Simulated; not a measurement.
# What MgBiS3 (built on the sites of a database entry of BaBiO3) distorts into, part 2 of 2

Which phase does MgBiS3 (built on the sites of a database entry of BaBiO3) fall into along its unstable mode, and how much energy does it gain?

DFT RPBE, scalar-relativistic, plane waves, PAW.

So far, highest frequency on the path or at a solved wavevector (cm⁻¹): step 2 (response at finite wavevector) 341. Also lowest frequency on the path (cm⁻¹): step 2 -193.

The structure was built from a prototype and need not be the compound's stable phase.

## (6) Relaxing from the distorted cell

Starting from the lowest point found, all atoms and the cell are let go, so that strain and other modes of the same symmetry can join in.

File input.yaml:

```yaml
crystal:
  lattice:
    - [5.2242540258, 5.2242540258, 0.0]
    - [5.2242540258, 0.0, 5.2242540258]
    - [5.2242540258, 0.0, -5.2242540258]
  atoms:
    - { symbol: Mg, position: [0.5, 0.1925755336, 0.6925755336] }
    - { symbol: Mg, position: [0.5, 0.8074244664, 0.3074244664] }
    - { symbol: Bi, position: [0.0, 0.0, 0.0] }
    - { symbol: Bi, position: [0.0, 0.5, 0.5] }
    - { symbol: S, position: [0.5, 0.7697048294, 0.7302951706] }
    - { symbol: S, position: [0.5, 0.2302951706, 0.2697048294] }
    - { symbol: S, position: [0.0, 0.25, 0.25] }
    - { symbol: S, position: [0.0, 0.75, 0.75] }
    - { symbol: S, position: [-0.0394096588, 0.7697048294, 0.2697048294] }
    - { symbol: S, position: [0.0394096588, 0.2302951706, 0.7302951706] }
kpoints:
  mp_grid: { grid: [8, 8, 8] }
hamiltonian:
  xc: rpbe
scf:
  occupations: { method: methfessel_paxton, width: 0.2 }
output:
  forces: true
  stress: true
  eigenvalues: true
relax:
  adjacent_minimum: "off"
  f_tol: 0.002
  max_steps: 120
  cell: { stress_tol: 0.03 }
```

On the command line:

```
> dft run input.yaml --threads 8 --pin off --max-ram 14336MiB --backend cpu --events-out ev --progress --plain --runs-dir out
```

Numbers of over 12 decimals in the logs are rounded to 6 here.

Log:

```text
[...]
Crystal: 10 atoms, lattice volume = 285.169 Å³
Basis set: ecut = 420 eV, 5601 PW (Γ), exchange–correlation on 100×100×100 points (8 copies of the dense FFT grid, shifted against one another)
Bands: 53, of which v1, the nominal top of the filled ones, is band 43 counted from 1 (42 counted from 0)
Symmetry: 16 space group operations
[...]
k-points: 59 of 512
[...]
SCF iter   1: F=—  HF=-34109.884741 eV  |F-HF|=—  |Δ(HF+E_count)|=         —  Δρ=3.08e-3  dr2=5.75e-2  ethr=1.77e-3  ⟨swp⟩=8.1  Hψ=12965  notcnv=0
[...]
SCF iter   7: F=-34109.878572 eV  HF=-34109.878572 eV  |F-HF|=7.86e-10  |Δ(HF+E_count)|=   3.31e-8  S|Δr|=    0.00e0  Δρ=1.54e-6  dr2=9.71e-9  ethr=1.16e-10  ⟨swp⟩=12.4  Hψ=16552  notcnv=0
SCF 1 converged in 7 iterations: F = -34109.878572 eV  dr2 = 9.71e-9
[...]
relax step   1: F+E_penalty+E_count = -34109.87857217 eV  Δ(F+E_penalty+E_count) = +0.000e0 eV  max|allowed force component| = 1.622e0 eV/Å  Δτ_max = 0.0000 Å  P = +0.471 GPa  Ω = 285.169 Å³  (7 SCF iters, dr2 threshold 1.00e-7 eV, accepted)
Crystal: 10 atoms, lattice volume = 290.864 Å³
Basis set: ecut = 420 eV, 5769 PW (Γ), exchange–correlation on 100×100×100 points (8 copies of the dense FFT grid, shifted against one another)
[...]
iter 1 solved again at ethr=2.59e-4 eV; its pass at ethr=3.10e-3 eV (dr2=2.22e-1 eV) is discarded
[...]
SCF iter   7: F=-34110.740481 eV  HF=-34110.740481 eV  |F-HF|=8.90e-8  |Δ(HF+E_count)|=   1.01e-6  S|Δr|=    0.00e0  Δρ=4.59e-6  dr2=1.06e-7  ethr=1.16e-9  ⟨swp⟩=6.4  Hψ=11915  notcnv=0
SCF 2 converged in 7 iterations: F = -34110.740481 eV  dr2 = 1.06e-7
relax step   2: F+E_penalty+E_count = -34110.74048063 eV  Δ(F+E_penalty+E_count) = -8.619e-1 eV  max|allowed force component| = 1.748e0 eV/Å  Δτ_max = 0.1948 Å  P = +0.160 GPa  Ω = 290.864 Å³  energy of the carried Pulay correction = -5.484e-4 eV  (7 SCF iters, dr2 threshold 1.00e-6 eV, accepted)
Crystal: 10 atoms, lattice volume = 293.256 Å³
[...]
SCF iter   7: F=-34111.604705 eV  HF=-34111.604705 eV  |F-HF|=1.01e-7  |Δ(HF+E_count)|=   2.97e-7  S|Δr|=    0.00e0  Δρ=5.55e-6  dr2=2.18e-7  ethr=1.16e-9  ⟨swp⟩=10.8  Hψ=15332  notcnv=0
SCF 3 converged in 7 iterations: F = -34111.604705 eV  dr2 = 2.18e-7
relax step   3: F+E_penalty+E_count = -34111.60470467 eV  Δ(F+E_penalty+E_count) = -8.642e-1 eV  max|allowed force component| = 1.482e0 eV/Å  Δτ_max = 0.1959 Å  P = +0.879 GPa  Ω = 293.256 Å³  energy of the carried Pulay correction = -7.755e-4 eV  (7 SCF iters, dr2 threshold 1.00e-6 eV, accepted)
[... from here on, the SCF cycles and remarks between the steps are left out ...]
relax step   4: F+E_penalty+E_count = -34112.25314156 eV  Δ(F+E_penalty+E_count) = -6.484e-1 eV  max|allowed force component| = 6.281e-1 eV/Å  Δτ_max = 0.1968 Å  P = +1.465 GPa  Ω = 300.552 Å³  energy of the carried Pulay correction = -1.457e-3 eV  (7 SCF iters, dr2 threshold 1.00e-6 eV, accepted)
relax step   5: F+E_penalty+E_count = -34112.33581363 eV  Δ(F+E_penalty+E_count) = -8.267e-2 eV  max|allowed force component| = 7.433e-1 eV/Å  Δτ_max = 0.1953 Å  P = -0.380 GPa  Ω = 337.828 Å³  energy of the carried Pulay correction = -4.690e-3 eV  (8 SCF iters, dr2 threshold 1.00e-6 eV, accepted)
relax step   6: F+E_penalty+E_count = -34112.45059478 eV  Δ(F+E_penalty+E_count) = -1.148e-1 eV  max|allowed force component| = 2.283e-1 eV/Å  Δτ_max = 0.0949 Å  P = -0.529 GPa  Ω = 325.442 Å³  energy of the carried Pulay correction = -3.659e-3 eV  (7 SCF iters, dr2 threshold 1.00e-6 eV, accepted)
relax step   7: F+E_penalty+E_count = -34112.46140143 eV  Δ(F+E_penalty+E_count) = -1.081e-2 eV  max|allowed force component| = 3.339e-2 eV/Å  Δτ_max = 0.0133 Å  P = +0.113 GPa  Ω = 321.487 Å³  energy of the carried Pulay correction = -3.321e-3 eV  (6 SCF iters, dr2 threshold 1.00e-6 eV, accepted)
relax step   8: F+E_penalty+E_count = -34112.46243597 eV  Δ(F+E_penalty+E_count) = -1.035e-3 eV  max|allowed force component| = 1.805e-2 eV/Å  Δτ_max = 0.0048 Å  P = -0.011 GPa  Ω = 322.486 Å³  energy of the carried Pulay correction = -3.407e-3 eV  (6 SCF iters, dr2 threshold 1.18e-7 eV, accepted)
relax step   9: F+E_penalty+E_count = -34112.46250707 eV  Δ(F+E_penalty+E_count) = -7.109e-5 eV  max|allowed force component| = 1.517e-2 eV/Å  Δτ_max = 0.0055 Å  P = -0.001 GPa  Ω = 322.446 Å³  energy of the carried Pulay correction = -3.404e-3 eV  (6 SCF iters, dr2 threshold 2.04e-8 eV, accepted)
relax step  10: F+E_penalty+E_count = -34112.46261032 eV  Δ(F+E_penalty+E_count) = -1.033e-4 eV  max|allowed force component| = 3.004e-4 eV/Å  Δτ_max = 0.0024 Å  P = -0.000 GPa  Ω = 322.417 Å³  energy of the carried Pulay correction = -3.401e-3 eV  (6 SCF iters, dr2 threshold 1.44e-8 eV, accepted)
Basis set: ecut = 420 eV, 6293 PW (Γ), exchange–correlation on 108×108×108 points (8 copies of the dense FFT grid, shifted against one another)
[...]
SCF iter  10: F=-34112.465773 eV  HF=-34112.465773 eV  |F-HF|=7.28e-12  |Δ(HF+E_count)|=  6.55e-11  S|Δr|=    0.00e0  Δρ=1.18e-8  dr2=4.46e-13  ethr=1.00e-12  ⟨swp⟩=5.0  Hψ=10478  notcnv=0
SCF 11 converged in 10 iterations: F = -34112.465773 eV  dr2 = 4.46e-13
relax step  11: F+E_penalty+E_count = -34112.46577293 eV  Δ(F+E_penalty+E_count) = -3.163e-3 eV  max|allowed force component| = 6.265e-4 eV/Å  Δτ_max = 0.0000 Å  P = -0.001 GPa  Ω = 322.417 Å³  stress off target by 2.96e-3 GPa  SCF on the basis re-selected at this cell (its energy is not comparable with the rows above)  (10 SCF iters)
basis re-selected at this cell: Δ(F+E_penalty+E_count) = -3.163e-3 eV, ΔP = -0.001 GPa vs the last step (what re-selecting the basis moved, of the pressure what is left beyond the Pulay correction that the steps carried, after the strain that the cell walked since its last selection, with what the two solves' SCF thresholds leave and, on support functions, any second-order correction that the steps lacked; it is no measure of the basis error at this ecutwfc). The dense FFT grid was sized anew with the basis: this SCF ran on 54×54×54 points, the steps before it on 50×50×50, so part of this shift can come from that change (see relax.cell in the input reference). [rest of the remark cut]
SCF converged after 10 iterations
[...]
Free energy (F): -34112.465773 eV
[...]
Internal energy: -34112.471084 eV  (E = F + TS)
E sigma→0 (E₀):  -34112.467101 eV
Entropy (-TS):   0.005311 eV (0.531 meV/atom)
Fermi energy:    3.222265 eV
[...]
--- Forces (eV/Å), atoms counted from 1 ---
  atom   1  Mg    -0.00062654     0.00000000     0.00000000
  atom   2  Mg     0.00062654     0.00000000     0.00000000
  atom   3  Bi    -0.00000000    -0.00000000    -0.00000000
  atom   4  Bi     0.00000000    -0.00000000    -0.00000000
  atom   5  S      0.00000000     0.00000000     0.00012336
  atom   6  S      0.00000000     0.00000000    -0.00012336
  atom   7  S      0.00000000     0.00000000    -0.00000000
  atom   8  S      0.00000000    -0.00000000     0.00000000
  atom   9  S      0.00000000    -0.00012336     0.00000000
  atom  10  S      0.00000000     0.00012336     0.00000000
  max |Σ_I F_I| component: 3.47e-18 eV/Å
--- Stress (GPa, compression-positive) ---
       -0.002959       0.000000       0.000000
        0.000000       0.000227       0.000000
        0.000000       0.000000       0.000227
  P = ⅓ Tr σ = -0.0008 GPa (-0.008 kbar)
--- Band table (eV; the first three rows and the last of 59) ---
  k-point 0: bands = [... 39 lower, 2.9302, 3.0229, 3.3098, 3.3098, 3.9692, 4.9313, 4.9313, 5.0094, ... 6 higher]
  k-point 1: bands = [... 39 lower, 2.9072, 3.0276, 3.2256, 3.2801, 3.6089, 5.0480, 5.1609, 5.2556, ... 6 higher]
  k-point 2: bands = [... 39 lower, 2.8822, 2.9977, 3.0776, 3.2324, 3.2347, 5.3592, 5.4252, 5.8940, ... 6 higher]
  k-point 58: bands = [... 39 lower, 2.6802, 2.7097, 2.7097, 3.0173, 3.4650, 5.3440, 5.5528, 5.5528, ... 6 higher]
--- Relaxed structure (10 steps of the walk, 10 accepted, 1 SCFs on fresh bases) ---
  F+E_penalty+E_count = -34112.46577293 eV   max|allowed force component| = 6.265e-4 eV/Å   (the final SCF, on the basis selected at the relaxed cell)
  cell:  # Å, volume = 322.4167 Å³
    - [5.373405, 5.477330, 0]
    - [5.373405, 0, 5.477330]
    - [5.373405, 0, -5.477330]
  atoms:
    - { symbol: Mg, position: [0.500000, 0.125369, 0.625369] }
    - { symbol: Mg, position: [0.500000, 0.874631, 0.374631] }
    - { symbol: Bi, position: [2.6564152009605507e-19, 2.6564152009605487e-19, 0] }
    - { symbol: Bi, position: [2.6564152009605612e-19, 0.5, 0.5] }
    - { symbol: S, position: [0.500000, 0.796391, 0.703609] }
    - { symbol: S, position: [0.500000, 0.203609, 0.296391] }
    - { symbol: S, position: [2.656415200960556e-19, 0.25, 0.25] }
    - { symbol: S, position: [2.656415200960554e-19, 0.75, 0.75] }
    - { symbol: S, position: [-0.092781, 0.796391, 0.296391] }
    - { symbol: S, position: [0.092781, 0.203609, 0.703609] }
```

Wall time 61 s (8 threads of Intel Xeon Platinum 8488C (Sapphire Rapids), shared host); peak memory 1.6 GiB.

Step by step:

| step | energy less that of the first step (eV) | largest force component (eV/Å) | pressure (GPa) | volume (Å³) |
| --- | --- | --- | --- | --- |
| 1 | 0.0000 | 1.6223 | 0.47 | 285.17 |
| 2 | -0.8619 | 1.7478 | 0.16 | 290.86 |
| 3 | -1.7261 | 1.4819 | 0.88 | 293.26 |
| 4 | -2.3746 | 0.6281 | 1.46 | 300.55 |
| 5 | -2.4572 | 0.7433 | -0.38 | 337.83 |
| 6 | -2.5720 | 0.2283 | -0.53 | 325.44 |
| 7 | -2.5828 | 0.0334 | 0.11 | 321.49 |
| 8 | -2.5839 | 0.0180 | -0.01 | 322.49 |
| 9 | -2.5839 | 0.0152 | 0.00 | 322.45 |
| 10 | -2.5840 | 0.0003 | 0.00 | 322.42 |
| 11* | -2.5872 | 0.0006 | 0.00 | 322.42 |

Relaxation steps marked * repeat the geometry before them on a plane-wave basis chosen anew for their cell, so energy and pressure can jump there.

Forces are held to the 16 operations that the run works with; a distortion that breaks them can't arise in this run.

| conventional cell, symmetrised | before | after | change |
| --- | --- | --- | --- |
| a (Å) | 7.388 | 7.746 | +4.8 % |
| b (Å) | 7.388 | 7.746 | +4.8 % |
| c (Å) | 10.449 | 10.747 | +2.9 % |
| volume (Å³/atom) | 28.52 | 32.24 | +13.1 % |

The atoms that moved most (Å, as changes of fractional coordinates times the final cell):

| atom | dx | dy | dz | length |
| --- | --- | --- | --- | --- |
| Mg1 | -0.722 | 0.000 | 0.000 | 0.722 |
| Mg2 | 0.722 | 0.000 | 0.000 | 0.722 |
| S6 | 0.000 | 0.000 | -0.292 | 0.292 |
| S10 | 0.000 | 0.292 | 0.000 | 0.292 |
| S9 | 0.000 | -0.292 | 0.000 | 0.292 |
| S5 | 0.000 | 0.000 | 0.292 | 0.292 |

The relaxed structure:

```
Mg Bi S
1.0
     5.37341    5.47733    0.00000
     5.37341    0.00000    5.47733
     5.37341    0.00000   -5.47733
Mg Bi S
2 2 6
Direct
  0.50000 0.12537 0.62537
  0.50000 0.87463 0.37463
  0.00000 0.00000 0.00000
  0.00000 0.50000 0.50000
  0.50000 0.79639 0.70361
  0.50000 0.20361 0.29639
  0.00000 0.25000 0.25000
  0.00000 0.75000 0.75000
  0.90722 0.79639 0.29639
  0.09278 0.20361 0.70361
```

Numbers from this step:

```yaml
pressure: -8.35e-4 GPa
volume_per_atom: 32.24 Å³
```

The distorted start has space group I4/mmm; the relaxation ends in I4/mmm.

## (7) Outcome

```yaml
unstable_mode_of_the_parent: q = (-0.5, -0.5, -0.5), 192i cm⁻¹
depth_at_the_lowest_point_sampled: 142 meV/atom
largest_atomic_shift_at_that_point: 0.6 Å
space_group_reached_within_0p01_a: I4/mmm
energy_gained_over_the_parent_first_relaxation_on_the_mesh_of_the_frozen_mode: 401 meV/atom
volume_per_atom_phase_reached: 32.2 Å³
```

**Reading.** Along this mode the structure falls into I4/mmm, 401 meV/atom below the parent. At the parent's cell the well is 141.7 meV/atom deep on the steps tried, with its lowest point at a shift of 0.6 Å. That is the last step tried, so the steps alone don't bracket the bottom of the well. Relaxing atoms and cell changes the gain by +259.00 meV/atom against the lowest step (energies at zero smearing). Most of the total comes from this relaxation. The modes of the phase reached were not computed on this path. Of the 6 patterns followed to their end from this parent, this one ends 304 meV/atom above the lowest, Amm2. Each path keeps the symmetry of its pattern, so a lower phase may lie along a pattern not tried. With no gap, or one that is small against the smearing, the frequencies hang on the k mesh and the smearing, most of all near Kohn anomalies. The phonon runs are without spin polarisation, although the cell has an odd electron count. The volume moved by more than a tenth on the k mesh of the start, so the energy gain is rough. Spin-orbit coupling is left out, which can matter for the heavy elements here. The starting cell was built on a prototype and not taken from a measurement, so the phase need not exist.

[Logs are printed without paths, hosts, clocks, repeated set-up lines and the standing remarks that a program may print on its own settings, such as how far it seeks lower states.]

[Hosts, paths, dates, database ids (printed as entryN), source tags and the programs' standing remarks are cut or masked in the printed files.]
